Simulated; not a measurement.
# 1T-PtS2 monolayer: gap against applied field, fitted and tested on a withheld row

System: 1T-PtS2 monolayer, 2 S and 1 Pt in the cell. Cell as run: a = 3.541, b = 3.541, c = 20.484 Å, angles 90.0, 90.0, 120.0°, 3 atoms. From the study “1T-PtS2 monolayer in a perpendicular field”.

Method: plane-wave DFT, PBE-D3(BJ), built-in PAW; response to a field along the normal, atoms held. Semilocal functionals give gaps that are too small, and excitons are not included. Spin-orbit coupling is left out, which matters for the bands of elements this heavy.

The smaller of the gaps on the path and on the k-mesh, counted as 0 under 0.03 eV.

Computed values, one withheld:

| applied field (V/Å) | gap (eV) |
| --- | --- |
| -0.2 | 1.8155 |
| -0.1 | 1.8163 |
| 0 | ? |
| 0.1 | 1.8163 |
| 0.2 | 1.8155 |
| 0.35 | 1.8132 |

Fit the rows given and predict the gap at applied field = 0 V/Å.

**Law.** A field shifts band edges to first order where they sit on different layers and to second order through mixing, so the gap is fitted as a parabola in the field. In symbols, E_g = c0 + c1 F + c2 F², with gap in eV.

**Fit.** Least squares on 5 rows gives c0 = 1.81659, c1 = -2.6846e-5 and c2 = -0.027498.

| applied field (V/Å) | computed | fit | computed − fit |
| --- | --- | --- | --- |
| -0.2 | 1.8155 | 1.81550 | 0.00000 |
| -0.1 | 1.8163 | 1.81632 | -0.00002 |
| 0.1 | 1.8163 | 1.81631 | -0.00001 |
| 0.2 | 1.8155 | 1.81548 | 0.00002 |
| 0.35 | 1.8132 | 1.81321 | -0.00001 |

The linear term is -2.7e-5 eV per V/Å and the quadratic one -0.0275 eV per (V/Å)².

**Prediction.** At applied field = 0 V/Å the law predicts 1.81659 eV. The computed value is 1.8166 eV, within one unit of its last digit of the prediction. The row lies between fitted rows, so this is an interpolation. The miss is of the size of the rounding of the printed values.

Wall times in the study that this comes from, which may hold more runs than are used here (PBE-D3(BJ), PtS2, 3 atoms, k-mesh 18×18×1, cutoff 420 eV), all on 2 threads of Arm Neoverse V2, shared host:

| run | runs | wall time |
| --- | --- | --- |
| SCF, bands and DOS | 2 | 25 to 27 s each |
| SCF and bands | 4 | 18 s each |

[Hosts, paths, dates, database ids (printed as entryN), source tags and the programs' standing remarks are cut or masked in the printed files.]

[Maps of the electrostatic potential energy from the program leave out the sawtooth potential of an applied field or a dipole correction, so their vacuum need not be flat; planar profiles and work functions include it.]
